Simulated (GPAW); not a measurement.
# Magnetic state of zigzag Fe chain, bond 2.458 A from several starts

A self-consistent run ends on one state, which hangs on the start. Several orders of zigzag Fe chain, bond 2.458 A are started in GPAW and their energies compared.

Calculated with GPAW 26.7.0; LDA; plane waves with GPAW's PAW setups, scalar-relativistic.

Report form: the programs' logs are mostly left out.

### Step 1. Set-up

The cell holds 2 atoms: 2 Fe. Its edges and angles: a = 12.000 Å, b = 12.000 Å, c = 2.950 Å, α = 90.0°, β = 90.0°, γ = 90.0°. model lattice. Vacuum lies along a and b. The structure's axis is c.

Structure file:

```
Fe
1.0
    12.00000    0.00000    0.00000
     0.00000   12.00000    0.00000
     0.00000    0.00000    2.94960
Fe
2
Direct
  0.41807 0.50000 0.00000
  0.58193 0.50000 0.50000
```

### Step 2. Start 1: ferro ++

The parallel start comes first: it fits the smallest cell, keeps the most symmetry and shows whether parallel moments form.

order1.py reads:

```python
import json
import numpy as np
from ase import Atoms
from ase.parallel import paropen, parprint
from gpaw import GPAW

atoms = Atoms(['Fe', 'Fe'],
    cell=[[12.0, 0.0, 0.0],
         [0.0, 12.0, 0.0],
         [0.0, 0.0, 2.9496]],
    scaled_positions=[[0.41806667, 0.5, 0.0],
         [0.58193333, 0.5, 0.5]],
    pbc=True,
    magmoms=[2.8, 2.8])
atoms.calc = GPAW(mode={'name': 'pw', 'ecut': 550},
    xc='LDA',
    kpts={'size': (1, 1, 10), 'gamma': True},
    occupations={'name': 'fermi-dirac', 'width': 0.05},
    convergence={'density': 1e-05, 'energy': 1e-05},
    maxiter=200,
    symmetry={'tolerance': 1e-4},
    txt='order1.txt')
e = atoms.get_potential_energy(force_consistent=True)
res = {'free_energy': e, 'energy_sigma0': atoms.get_potential_energy(), 'fermi_energy': atoms.calc.get_fermi_level()}
res['moments'] = atoms.get_magnetic_moments().tolist()
res['total'] = atoms.get_magnetic_moment()
parprint('site moments (muB):', np.round(res['moments'], 3))
parprint(f"total moment: {res['total']:.3f} muB")
parprint(f'free energy: {e:.6f} eV')
atoms.calc.write('order1.gpw')
with paropen('results.json', 'w') as f:
    json.dump(res, f)
```

Launch:

```
$ OMP_NUM_THREADS=1 mpirun -n 2 gpaw python order1.py > order1.log
```

Run time: 97 s. Hardware: 2 MPI ranks of Intel Xeon Platinum 8175M at 2.50GHz (Skylake/Cascade Lake), shared host; peak memory 0.7 GiB.

Numbers from this step:

| Quantity | Value |
| --- | --- |
| magnetization | 6.765 μB |
| final state | ferromagnetic |
| largest moment | 3.011 μB |

After 23 cycles the largest moment stands at 3.01 μB.

### Step 3. Start 2: antiferro +-

Another pattern of signs weighs the neighbour shells otherwise.

order2.py is the script of step 2 with these lines changed:

```diff
@@ -13,3 +13,3 @@
     pbc=True,
-    magmoms=[2.8, 2.8])
+    magmoms=[2.8, -2.8])
 atoms.calc = GPAW(mode={'name': 'pw', 'ecut': 550},
@@ -21,3 +21,3 @@
     symmetry={'tolerance': 1e-4},
-    txt='order1.txt')
+    txt='order2.txt')
 e = atoms.get_potential_energy(force_consistent=True)
@@ -29,3 +29,3 @@
 parprint(f'free energy: {e:.6f} eV')
-atoms.calc.write('order1.gpw')
+atoms.calc.write('order2.gpw')
 with paropen('results.json', 'w') as f:
```

Launch:

```
$ OMP_NUM_THREADS=1 mpirun -n 2 gpaw python order2.py > order2.log
```

Elapsed: 79 s, on 2 MPI ranks; peak memory 0.67 GiB; 2.6 min of CPU time.

This step gave:

| Item | Value |
| --- | --- |
| magnetization | 0 μB |
| final state | antiferromagnetic |
| largest moment | 2.845 μB |

It lies 495 meV a seeded atom over the first start, and its largest moment is 2.84 μB against 3.01 μB.

### Step 4. Start 3: antiferro q=(0,0,1/2) +-+-

This order needs a doubled cell of 4 atoms. Its mesh is chosen so that both cells sample the same points.

order3.py reads:

```python
import json
import numpy as np
from ase import Atoms
from ase.parallel import paropen, parprint
from gpaw import GPAW

atoms = Atoms(['Fe', 'Fe', 'Fe', 'Fe'],
    cell=[[12.0, 0.0, 0.0],
         [0.0, 12.0, 0.0],
         [0.0, 0.0, 5.8992]],
    scaled_positions=[[0.41806667, 0.5, 0.0],
         [0.41806667, 0.5, 0.5],
         [0.58193333, 0.5, 0.25],
         [0.58193333, 0.5, 0.75]],
    pbc=True,
    magmoms=[2.8, -2.8, 2.8, -2.8])
atoms.calc = GPAW(mode={'name': 'pw', 'ecut': 550},
    xc='LDA',
    kpts={'size': (1, 1, 5), 'gamma': True},
    occupations={'name': 'fermi-dirac', 'width': 0.05},
    convergence={'density': 1e-05, 'energy': 1e-05},
    maxiter=200,
    symmetry={'tolerance': 1e-4},
    txt='order3.txt')
e = atoms.get_potential_energy(force_consistent=True)
res = {'free_energy': e, 'energy_sigma0': atoms.get_potential_energy(), 'fermi_energy': atoms.calc.get_fermi_level()}
res['moments'] = atoms.get_magnetic_moments().tolist()
res['total'] = atoms.get_magnetic_moment()
parprint('site moments (muB):', np.round(res['moments'], 3))
parprint(f"total moment: {res['total']:.3f} muB")
parprint(f'free energy: {e:.6f} eV')
atoms.calc.write('order3.gpw')
with paropen('results.json', 'w') as f:
    json.dump(res, f)
```

Launch:

```
$ OMP_NUM_THREADS=1 mpirun -n 2 gpaw python order3.py > order3.log
```

Wall time 2.7 min (2 MPI ranks); peak memory 1.1 GiB; 5.5 min of CPU time.

Spin moment in the augmentation sphere by atom:

| atom | spin moment in the augmentation sphere (μB) |
| --- | --- |
| Fe1 | 2.90 |
| Fe2 | -2.90 |
| Fe3 | 2.90 |
| Fe4 | -2.90 |

Read from the output:

- magnetization: 0 μB
- final state: antiferromagnetic

It lies 309 meV a seeded atom over the first start, and its largest moment is 2.90 μB against 3.01 μB.

### Step 5. Start 4: no spin polarisation

This run holds no moments, which gives a state to set the others against.

nospin.py reads:

```python
import json
import numpy as np
from ase import Atoms
from ase.parallel import paropen, parprint
from gpaw import GPAW

atoms = Atoms(['Fe', 'Fe'],
    cell=[[12.0, 0.0, 0.0],
         [0.0, 12.0, 0.0],
         [0.0, 0.0, 2.9496]],
    scaled_positions=[[0.41806667, 0.5, 0.0],
         [0.58193333, 0.5, 0.5]],
    pbc=True)
atoms.calc = GPAW(mode={'name': 'pw', 'ecut': 550},
    xc='LDA',
    kpts={'size': (1, 1, 10), 'gamma': True},
    occupations={'name': 'fermi-dirac', 'width': 0.05},
    convergence={'density': 1e-05, 'energy': 1e-05},
    maxiter=200,
    symmetry={'tolerance': 1e-4},
    txt='nospin.txt')
e = atoms.get_potential_energy(force_consistent=True)
res = {'free_energy': e, 'energy_sigma0': atoms.get_potential_energy(), 'fermi_energy': atoms.calc.get_fermi_level()}
parprint(f'free energy: {e:.6f} eV')
atoms.calc.write('nospin.gpw')
with paropen('results.json', 'w') as f:
    json.dump(res, f)
```

Launch:

```
$ OMP_NUM_THREADS=1 mpirun -n 2 gpaw python nospin.py > nospin.log
```

Run time: 35 s. Hardware: 2 MPI ranks; peak memory 0.55 GiB.

Numbers from this step:

| Item | Value |
| --- | --- |
| final state | non-magnetic (no spin polarisation) |

It lies 1368 meV a seeded atom over the first start.

### Step 6. A faulty input

An input with a fault is tried, to see how the program answers.

run.py reads:

```python
import json
import numpy as np
from ase import Atoms
from ase.parallel import paropen, parprint
from gpaw import GPAW

atoms = Atoms(['Fe', 'Fe'],
    cell=[[12.0, 0.0, 0.0],
         [0.0, 12.0, 0.0],
         [0.0, 0.0, 2.9496]],
    positions=[[0.41806667, 0.5, 0.0],
         [0.58193333, 0.5, 0.5]],
    pbc=True,
    magmoms=[2.8, 2.8])
atoms.calc = GPAW(mode={'name': 'pw', 'ecut': 550},
    xc='LDA',
    kpts={'size': (1, 1, 10), 'gamma': True},
    occupations={'name': 'fermi-dirac', 'width': 0.05},
    convergence={'density': 1e-05, 'energy': 1e-05},
    maxiter=50,
    symmetry={'tolerance': 1e-4},
    txt='run.txt')
e = atoms.get_potential_energy(force_consistent=True)
res = {'free_energy': e, 'energy_sigma0': atoms.get_potential_energy(), 'fermi_energy': atoms.calc.get_fermi_level()}
res['moments'] = atoms.get_magnetic_moments().tolist()
res['total'] = atoms.get_magnetic_moment()
parprint('site moments (muB):', np.round(res['moments'], 3))
parprint(f"total moment: {res['total']:.3f} muB")
parprint(f'free energy: {e:.6f} eV')
atoms.calc.write('run.gpw')
with paropen('results.json', 'w') as f:
    json.dump(res, f)
```

Launch:

```
$ OMP_NUM_THREADS=1 mpirun -n 2 gpaw python run.py > run.log
```

It took 18 s on 2 MPI ranks; peak memory 0.6 GiB.

The input was rejected at the start.

The fault put into the input: positions typed as Cartesian.

Fractions read as ångström crowd the atoms near the origin; scaled_positions is the keyword for fractions.

### Step 7. The states side by side

These are free energies at a smearing of 0.05 eV, so its entropy term is in the differences. They are divided by the number of seeded atoms, so that cells of unlike size compare. Wavevectors q in the names are fractions of the reciprocal vectors of the first run's cell.

Orders:

| start | final state | typed order kept | energy over the lowest (meV a seeded atom) | largest site moment (μB) | net moment (μB a primitive cell) | mesh matched | CPU time (s) |
| --- | --- | --- | --- | --- | --- | --- | --- |
| ferro ++ | ferromagnetic | yes | 0 | 3.011 | 6.765 | yes | 193.9 |
| antiferro +- | antiferromagnetic | yes | 494.9 | 2.845 | 0 | yes | 158.2 |
| antiferro q=(0,0,1/2) +-+- | antiferromagnetic | yes | 309.3 | 2.901 | 0 | yes | 327.2 |
| no spin polarisation | non-magnetic | - | 1368 | 0 | 0 | yes | 69.69 |

### Step 8. Outcome

* lowest state found: ferromagnetic (typed ferro ++)
* largest site moment: 3.01 μB
* next state: antiferromagnetic, 309 meV a seeded atom higher
* energy gained by spin polarisation: 1368 meV a seeded atom

**Reading.** The lowest state found is ferromagnetic, reached from the start ferro ++, with moments up to 3.01 μB. The next state costs 309 meV a seeded atom. This is the lowest of 4 finished starts, no proof of the ground state.

[Logs and program files are shortened in this print: banners, set-up blocks, solver, clock and traceback lines can be left out without a mark of their own.]

[Logs are printed without paths, hosts, clocks, repeated set-up lines and the standing remarks that a program may print on its own settings, such as how far it seeks lower states.]

[Hosts, paths, dates, database ids (printed as entryN), source tags and the programs' standing remarks are cut or masked in the printed files.]

[Where a cell is said to come from a database of computed structures, the database is the Materials Project.]
